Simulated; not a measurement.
**BiSb (model cell, started as CsCl type): phonon inputs changed**

Which inputs matter for the phonons of BiSb (model cell, started as CsCl type), and which break the run?

Program: an electronic-structure code. Level of theory: DFT PBEsol, scalar-relativistic, plane waves, norm-conserving pseudopotentials. Results are calculated unless marked as measured.

The structure was built from a prototype and need not be the compound's stable phase.

### Step 1. Set-up

It takes space group Pm-3m (No. 221, cubic). The conventional cell has a = 3.826 Å, b = 3.826 Å, c = 3.826 Å, α = 90.00°, β = 90.00°, γ = 90.00°. Nearest to Sb lie 8 Bi at 3.31 Å. Nearest to Bi lie 8 Sb at 3.31 Å. Farther neighbours are not listed.

### Step 2. Modes at Γ

The cell comes from relaxations at this level that are not shown. The zone centre comes first: it holds the modes that light can see, as far as symmetry allows. No field response is asked, since the mesh shows no gap.

File input.yaml:

```yaml
crystal:
  lattice:
    - [3.8259004573, 0.0, 0.0]
    - [0.0, 3.8259004573, 0.0]
    - [0.0, 0.0, 3.8259004573]
  atoms:
    - { symbol: Sb, position: [0.0, 0.0, 0.0] }
    - { symbol: Bi, position: [0.5, 0.5, 0.5] }
kpoints:
  mp_grid: { grid: [12, 12, 12] }
hamiltonian:
  xc: pbesol
  pseudopotentials: { kind: nc }
scf:
  occupations: { method: methfessel_paxton, width: 0.15 }
output:
  eigenvalues: true
phonons:
  method: dfpt
```

Started as:

```
> dft run input.yaml --threads 4 --pin off --max-ram 7168MiB --backend cpu --events-out ev --progress --plain --runs-dir out
```

Numbers of over 12 decimals in the logs are rounded to 6 here.

Log:

```text
Engine: dft, aarch64-unknown-linux-gnu
Pseudopotentials: kind: nc
Pseudopotential: Sb, nc, valence charge 15, recommended cutoff 1088.45545 eV (normal), Sb.nc.paw (PseudoDojo's, or run here from an input of PseudoDojo's: the run reads no file of this project's for it)
Pseudopotential: Bi, nc, valence charge 15, recommended cutoff 897.975746 eV (normal), Bi.nc.paw (PseudoDojo's, or run here from an input of PseudoDojo's: the run reads no file of this project's for it)
Functional definition: PBEsol
  exchange = pbesol_x
  correlation = pbesol_c
Crystal: 2 atoms, lattice volume = 56.002 Å³
Basis set: ecut = 1088.45545 eV, 4553 PW (Γ), exchange–correlation on 90×90×90 points (8 copies of the dense FFT grid, shifted against one another)
Bands: 19, of which v1, the nominal top of the filled ones, is band 15 counted from 1 (14 counted from 0)
Symmetry: 48 space group operations
k-points: 196 of 1728 (irreducible under 8 space group operations, time reversal used)
Non-local potential: Sb, projectors of the file, l = 0: 2, l = 1: 2, l = 2: 2, l = 3: 2
Non-local potential: Bi, projectors of the file, l = 0: 2, l = 1: 2, l = 2: 2, l = 3: 2
Initial density: superposition of atomic densities (chi_scale 0.1, normalization cell, long waves kept (reshape's long-wave potential 0.00 eV rms))
Initial wavefunctions: pseudopotential atomic-orbital guess
Functional: x = pbesol(κ = 0.804, μ = 0.123457), c = pbesol(β = 0.046)
SCF iter   1: F=—  HF=-4692.173692 eV  |F-HF|=—  |Δ(HF+E_count)|=         —  Δρ=1.03e-2  dr2=8.65e-2  ethr=3.10e-3  ⟨swp⟩=5.0  Hψ=16866  notcnv=0
preconditioner: auto → Kerker (q_TF=auto, 2.459 Å⁻¹)  [metal: Δε(μ)=0.012 eV  Ē_g=9.034 eV  σ=0.150 eV  W_gap=0.07  n_scr=18 (ndim 8)  ℏωp=15.7 eV  f_vac=0.000  D(μ)=1.36/eV (n_scr^D=6)]
SCF iter   2: F=—  HF=-4692.160065 eV  |F-HF|=—  |Δ(HF+E_count)|=   1.36e-2  S|Δr|=    0.00e0  Δρ=6.65e-3  dr2=3.51e-2  ethr=2.88e-4  ⟨swp⟩=1.2  Hψ=5344  notcnv=0
SCF iter   3: F=—  HF=-4692.150389 eV  |F-HF|=—  |Δ(HF+E_count)|=   9.68e-3  S|Δr|=    0.00e0  Δρ=1.07e-3  dr2=3.79e-4  ethr=1.17e-4  ⟨swp⟩=2.9  Hψ=6607  notcnv=0
SCF iter   4: F=—  HF=-4692.150321 eV  |F-HF|=—  |Δ(HF+E_count)|=   6.76e-5  S|Δr|=    0.00e0  Δρ=3.74e-4  dr2=2.44e-5  ethr=1.26e-6  ⟨swp⟩=2.1  Hψ=6541  notcnv=0
SCF iter   5: F=—  HF=-4692.150313 eV  |F-HF|=—  |Δ(HF+E_count)|=   8.53e-6  S|Δr|=    0.00e0  Δρ=6.57e-5  dr2=2.02e-6  ethr=8.12e-8  ⟨swp⟩=2.0  Hψ=5457  notcnv=0
SCF iter   6: F=—  HF=-4692.150265 eV  |F-HF|=—  |Δ(HF+E_count)|=   4.82e-5  S|Δr|=    0.00e0  Δρ=1.29e-5  dr2=8.00e-8  ethr=6.75e-9  ⟨swp⟩=2.6  Hψ=6073  notcnv=0
SCF iter   7: F=—  HF=-4692.150265 eV  |F-HF|=—  |Δ(HF+E_count)|=   1.47e-8  S|Δr|=    0.00e0  Δρ=2.15e-6  dr2=1.61e-9  ethr=2.67e-10  ⟨swp⟩=2.2  Hψ=5130  notcnv=0
SCF iter   8: F=—  HF=-4692.150265 eV  |F-HF|=—  |Δ(HF+E_count)|=  2.93e-10  S|Δr|=    0.00e0  Δρ=5.61e-7  dr2=7.89e-11  ethr=5.36e-12  ⟨swp⟩=2.2  Hψ=6598  notcnv=0
SCF iter   9: F=-4692.150265 eV  HF=-4692.150265 eV  |F-HF|=9.09e-13  |Δ(HF+E_count)|=  2.36e-11  S|Δr|=    0.00e0  Δρ=8.95e-8  dr2=1.69e-12  ethr=1.00e-12  ⟨swp⟩=9.4  Hψ=24743  notcnv=0
SCF 1 converged in 9 iterations: F = -4692.150265 eV  dr2 = 1.69e-12
DFPT response loops at Γ: preconditioner auto → Kerker (q_TF=auto, 2.459 Å⁻¹) (partly filled bands, converged f_vac=0.000); β = 1.00, the filter's whole step (`scf.mixing.beta` (0.50) is not read by the response loops under this deck's `scf.mixing.preconditioner`; to damp them name `kerker` or `kerker_dos`, under which they read `scf.mixing.beta`, and type it under 1.00, their step now; both keys bind the ground state too); Broyden in place of MSR1
SCF converged after 9 iterations
Stability not checked: this state was not tested for a lower state beside it, because cold or Methfessel-Paxton smearing, or corrected tetrahedra, fill the levels in a way that the test cannot read (fill_not_monotonic; see scf.lower_state_search)
Free energy (F): -4692.150265 eV
Harris-Foulkes:  -4692.150265 eV  (|F-HF|=9.09e-13)
Internal energy: -4692.148934 eV  (E = F + TS)
E sigma→0 (E₀):  -4692.149932 eV
Entropy (-TS):   -0.001330 eV (-0.665 meV/atom)
Fermi energy:    12.431196 eV
--- Per-component energies (eV) ---
  E_band       = -203.150793
  E_kinetic    = 2513.472252
  E_local      = -2152.204388  (includes V_loc(G=0)·N_el)
  E_nonlocal   = -1717.361913
  E_hartree    = 934.993229
  E_xc         = -1189.204711
  E_vxc        = -717.043171  (∫ρ·V_xc dr)
  E_ewald      = -3081.843403
  E_smearing   = -0.001330  (= −TS)
  E_closure    = -0.000000  (closes the sum)
  Σ components = -4692.150265   (vs F -4692.150265, Δ=0.00e0)
--- Band table (eV; the first three rows and the last of 196) ---
  k-point 0: bands = [... 11 lower, 5.6212, 10.4567, 10.4567, 10.4567, 15.6612, 15.6612, 17.9811, 17.9811]
  k-point 1: bands = [... 11 lower, 5.4406, 10.3739, 10.5384, 10.5384, 15.7181, 16.1196, 17.4956, 17.7369]
  k-point 2: bands = [... 11 lower, 4.9287, 10.2835, 10.7819, 10.7819, 15.8889, 16.3845, 17.0722, 17.0722]
  k-point 195: bands = [... 11 lower, 4.4924, 9.7384, 9.7384, 9.7384, 9.8207, 9.8207, 9.8207, 28.0341]
--- Phonons (Γ-DFPT): 2 representative perturbations + reference, on 196 of 1728 k-points (Σ response iterations 6) ---
  k mesh reduced under 8 symmetry operations, with k and −k counted as one. Each operation leaves every solved perturbation unchanged. A smaller set is not used because it would not reduce the number of displacements times k-points to solve
  ASR residual: 1.333e-4 → 0.000e0 eV/Å²; symmetrization residual: 3.594e-5 eV/Å²
  ASR residual per site (eV/Å²): 1.33e-4 1.66e-5
  Γ frequencies (cm⁻¹): 0.00 0.00 0.00 62.50 62.50 62.50
  non-analytic LO–TO correction: not included (Born effective charges unavailable; polar crystals: no LO–TO splitting at Γ)
```

Run time: 52 s. Hardware: 4 threads of Arm Neoverse V2, shared host; peak memory 2.8 GiB; 3.4 min of CPU time.

This step gave:

| Item | Value |
| --- | --- |
| volume per atom | 28.00 Å³ |
| gap on the k-mesh | 0 eV |
| sum-rule residual before enforcement | 1.33e-4 eV/Å² |
| point group | m-3m |
| highest optical mode at the zone centre (no LO-TO term) | 62.5 cm⁻¹ |
| lowest optical zone-centre mode | 62.5 cm⁻¹ |

Patterns of degenerate modes are one choice out of their space. Modes at Γ, with each element's share of the kinetic energy:

| mode | frequency (cm⁻¹) | symmetry | Sb % | Bi % |
| --- | --- | --- | --- | --- |
| 1 | 0.0 | acoustic | 37 | 63 |
| 2 | 0.0 | acoustic | 37 | 63 |
| 3 | 0.0 | acoustic | 37 | 63 |
| 4 | 62.5 | T1u | 63 | 37 |
| 5 | 62.5 | T1u | 63 | 37 |
| 6 | 62.5 | T1u | 63 | 37 |

Displacements in mode 5 (62.5 cm⁻¹), the largest set to 1:
```
Sb1  0.00  0.00  1.00
Bi2  0.00  0.00 -0.58
```

Before it was imposed, the acoustic sum rule was missed by 1.3e-4 eV/Å². Small misses are needed for a sound result but don't prove that mesh and cutoff are converged. The lowest optical mode is real, 62.5 cm⁻¹.

### Step 3. The dispersion

Stability and thermal properties need the whole zone. Linear response on a 4×4×4 q mesh gives force constants as far as a supercell of that size would.

input.yaml: that of step 2 with these lines changed.

```diff
@@ -19 +19,8 @@
   method: dfpt
+  qmesh: [4, 4, 4]
+  temperatures: { t_max: 1000, t_step: 50 }
+  qpath:
+    path:
+      - [[0.0, 0.0, 0.0], [0.0, 0.5, 0.0], [0.5, 0.5, 0.0], [0.0, 0.0, 0.0], [0.5, 0.5, 0.5], [0.0, 0.5, 0.0]]
+      - [[0.5, 0.5, 0.5], [0.5, 0.5, 0.0]]
+    npoints: 10
```

Log:

```text
[...]
Crystal: 2 atoms, lattice volume = 56.002 Å³
Basis set: ecut = 1088.45545 eV, 4553 PW (Γ), exchange–correlation on 90×90×90 points (8 copies of the dense FFT grid, shifted against one another)
Bands: 19, of which v1, the nominal top of the filled ones, is band 15 counted from 1 (14 counted from 0)
Symmetry: 48 space group operations
k-points: 84 of 1728
[...]
SCF iter   1: F=—  HF=-4692.173696 eV  |F-HF|=—  |Δ(HF+E_count)|=         —  Δρ=1.03e-2  dr2=8.66e-2  ethr=3.10e-3  ⟨swp⟩=5.1  Hψ=7251  notcnv=0
[...]
SCF iter   9: F=-4692.150265 eV  HF=-4692.150265 eV  |F-HF|=1.82e-12  |Δ(HF+E_count)|=  2.64e-11  S|Δr|=    0.00e0  Δρ=7.55e-8  dr2=1.20e-12  ethr=1.00e-12  ⟨swp⟩=9.3  Hψ=10487  notcnv=0
SCF 1 converged in 9 iterations: F = -4692.150265 eV  dr2 = 1.20e-12
[...]
iter 1 solved again at ethr=2.67e-8 eV; its pass at ethr=3.10e-3 eV (dr2=8.01e-6 eV) is discarded
SCF iter   1: F=—  HF=-4692.150312 eV  |F-HF|=—  |Δ(HF+E_count)|=         —  Δρ=2.83e-7  dr2=3.66e-11  ethr=2.67e-8  ⟨swp⟩=5.4  Hψ=14111  notcnv=0
eigensolver tolerance schedule: the retry pair's looser diagonalisation over-reported the residual by 219113.42 of it (diagonalisation noise at an unbounded share of the residual, at the tolerance the schedule requests for it); recorded, not acted on — ethr = c·dr2/N_el stays at c = 1.0e-1
[...]
SCF iter   2: F=—  HF=-4692.150265 eV  |F-HF|=—  |Δ(HF+E_count)|=   4.75e-5  S|Δr|=    0.00e0  Δρ=1.41e-7  dr2=5.15e-12  ethr=1.00e-12  ⟨swp⟩=5.9  Hψ=10541  notcnv=0
SCF iter   3: F=-4692.150265 eV  HF=-4692.150265 eV  |F-HF|=9.09e-13  |Δ(HF+E_count)|=  4.55e-12  S|Δr|=    0.00e0  Δρ=9.75e-8  dr2=2.64e-12  ethr=1.00e-12  ⟨swp⟩=1.0  Hψ=3528  notcnv=0
SCF 2 converged in 3 iterations: F = -4692.150265 eV  dr2 = 2.64e-12
phonons: the bands overlap, so this run is a metal and interpolates without the dipole-dipole term. If the crystal is really an insulator or semiconductor, its LO-TO splitting is missing
NSCF: frozen V_eff on 84 k-points
WARN: eigensolver did not converge in 20 slots of this pass, the one above among them; of largest residual over every band (k=82): 1 band(s) unlocked (lowest unlocked band 18, counted from 0; max residual 1.71e-3 eV among the unlocked bands, 1.71e-3 eV over every band); of lowest unlocked band (k=8): band 18
[...]
DFPT response loops at q = (0, 0, 0) (fractional): preconditioner auto → Kerker (q_TF=auto, 2.459 Å⁻¹) (partly filled bands, converged f_vac=0.000); β = 1.00, the filter's whole step (`scf.mixing.beta` (0.50) is not read by the response loops under this deck's `scf.mixing.preconditioner`; to damp them name `kerker` or `kerker_dos`, under which they read `scf.mixing.beta`, and type it under 1.00, their step now; both keys bind the ground state too); Broyden in place of MSR1
[...]
phonons.qmesh, q = [0.0000, 0.2500, 0.2500]: its response loops start from zero, take more passes and end by a threshold: the memory limit or budget leaves too little room for the subspace of the ground state's own states beside the solves, or none could be made (phonons.method)
[...]
SCF converged after 9 iterations
[...]
Free energy (F): -4692.150265 eV
[...]
Internal energy: -4692.148934 eV  (E = F + TS)
E sigma→0 (E₀):  -4692.149932 eV
Entropy (-TS):   -0.001330 eV (-0.665 meV/atom)
Fermi energy:    12.431196 eV
[...]
--- Band table (eV; the first three rows and the last of 84) ---
  k-point 0: bands = [... 11 lower, 5.6212, 10.4567, 10.4567, 10.4567, 15.6612, 15.6612, 17.9811, 17.9811]
  k-point 1: bands = [... 11 lower, 5.4406, 10.3739, 10.5384, 10.5384, 15.7181, 16.1196, 17.4956, 17.7369]
  k-point 2: bands = [... 11 lower, 4.9287, 10.2835, 10.7819, 10.7819, 15.8889, 16.3845, 17.0722, 17.0722]
  k-point 83: bands = [... 11 lower, 4.4924, 9.7384, 9.7384, 9.7384, 9.8207, 9.8207, 9.8207, 28.0341]
--- Phonons (Γ-DFPT): 2 representative perturbations + reference (Σ response iterations 5) ---
  ASR residual: 9.037e-5 → 0.000e0 eV/Å²; symmetrization residual: 1.563e-5 eV/Å²
  ASR residual per site (eV/Å²): 9.04e-5 2.25e-5
  Γ frequencies (cm⁻¹): 0.00 0.00 0.00 62.50 62.50 62.50
--- Phonons (arbitrary-q DFPT): 10 irreducible q on the 4×4×4 mesh ---
  q = [0.0000, 0.0000, 0.0000] (star 1, of the zone-centre solve; hermiticity 2.83e-5, symmetrization 7.76e-14): -0.00 0.00 0.00 62.50 62.50 62.50
  q = [0.0000, 0.0000, 0.2500] (star 6, 4 solved perturbations in 1848 linear systems a pass and spin channel, the states on 588 of 1728 k-point pairs; hermiticity 6.71e-6, symmetrization 3.49e-12, the responses' own estimated error 2.1e-4 eV/Å²): 33.11 33.11 52.16 58.65 58.65 65.55
[...]
q = [0.0000, 0.2500, -0.5000] (star 12, 6 solved perturbations on 588 of 1728 k-point pairs; hermiticity 6.16e-7, symmetrization 1.06e-13, the responses' own estimated error 2.0e-4 eV/Å²): 16.50 27.62 35.58 37.80 75.46 83.73
[...]
sum rule: each row above includes the acoustic sum rule's correction from the zone centre's row sums; it moved no ω² by more than (0.45 cm⁻¹)²
  mesh force constants: q→R imaginary residual 3.20e-18; ASR residual 9.037e-5 → 0.000e0 eV/Å²; symmetrization residual 5.551e-16 eV/Å²
  interpolated dispersion: 62 rows × 6 modes
  density of states and harmonic sums: on the 16×16×16 q-mesh, interpolated from the force constants of a 4×4×4 supercell (no non-analytic term)
  largest difference from the sums on the solved wave vectors: F 3.02e-2 eV, S 3.94e-5 and C_V 9.37e-6 eV/K
  zero-point energy: 0.018468 eV/cell   skipped modes (ω ≤ 0): 48, of them read as no rigid motion or as one in doubt: 45 (2.476e-1 modes/cell left out, lowest -43.48 cm⁻¹)   left out of the sums: 4.14e-2 of the cell's modes: C_V's classical limit lies that fraction below 3 k_B per atom; for a crystal, a wire or a layer, F and S can be off by more, and a phonons.interpolated_qmesh denser along its periods is the remedy for the sampling
```

The job ended after 43 min (4 threads; peak memory 6.2 GiB; 2.9 h of CPU time).

Numbers from this step:

- sum-rule residual before enforcement: 9.04e-5 eV/Å²
- lowest frequency on the path: -43.48 cm⁻¹
- highest frequency on the path or at a solved wavevector: 95.91 cm⁻¹
- lowest mode on the q mesh (acoustic modes at Γ apart): -43.48 cm⁻¹

Frequencies (cm⁻¹) solved at each irreducible wavevector; negative means imaginary. Frequencies by wavevector, by row:

| q in reciprocal lattice units | star | mode 1 | mode 2 | mode 3 | mode 4 | mode 5 | mode 6 |
| --- | --- | --- | --- | --- | --- | --- | --- |
| 0 0 0 | 1 | 0 | 0 | 0 | 62.5 | 62.5 | 62.5 |
| 0 0 0.25 | 6 | 33.1 | 33.1 | 52.2 | 58.6 | 58.6 | 65.5 |
| 0 0 -0.5 | 3 | 38.3 | 38.3 | 54.9 | 54.9 | 71.8 | 94 |
| 0 0.25 0.25 | 12 | 19.6 | 27.4 | 36.1 | 39.7 | 45.5 | 75.9 |
| 0 0.25 -0.5 | 12 | 16.5 | 27.6 | 35.6 | 37.8 | 75.5 | 83.7 |
| 0 -0.5 -0.5 | 3 | -43.5 | -34.3 | 24.1 | 24.1 | 75.8 | 75.8 |
| 0.25 0.25 0.25 | 8 | 25.9 | 41 | 41 | 72.2 | 72.3 | 72.3 |
| 0.25 0.25 -0.5 | 12 | 21.5 | 31.1 | 57.5 | 73.5 | 73.6 | 83.8 |
| 0.25 -0.5 -0.5 | 6 | 45.4 | 45.4 | 46 | 60.4 | 74.1 | 74.1 |
| -0.5 -0.5 -0.5 | 1 | 74.1 | 74.1 | 74.1 | 95.9 | 95.9 | 95.9 |

Symmetry leaves 10 wavevectors to solve. The lowest mode among them, the acoustic zeros apart, lies at q = (0, -0.5, -0.5) and is imaginary, 43.5i cm⁻¹, so the energy falls along it.

(Part 1 of 2 ends here.)

[Logs are printed without paths, hosts, clocks, repeated set-up lines and the standing remarks that a program may print on its own settings, such as how far it seeks lower states.]

[Hosts, paths, dates, database ids (printed as entryN), source tags and the programs' standing remarks are cut or masked in the printed files.]
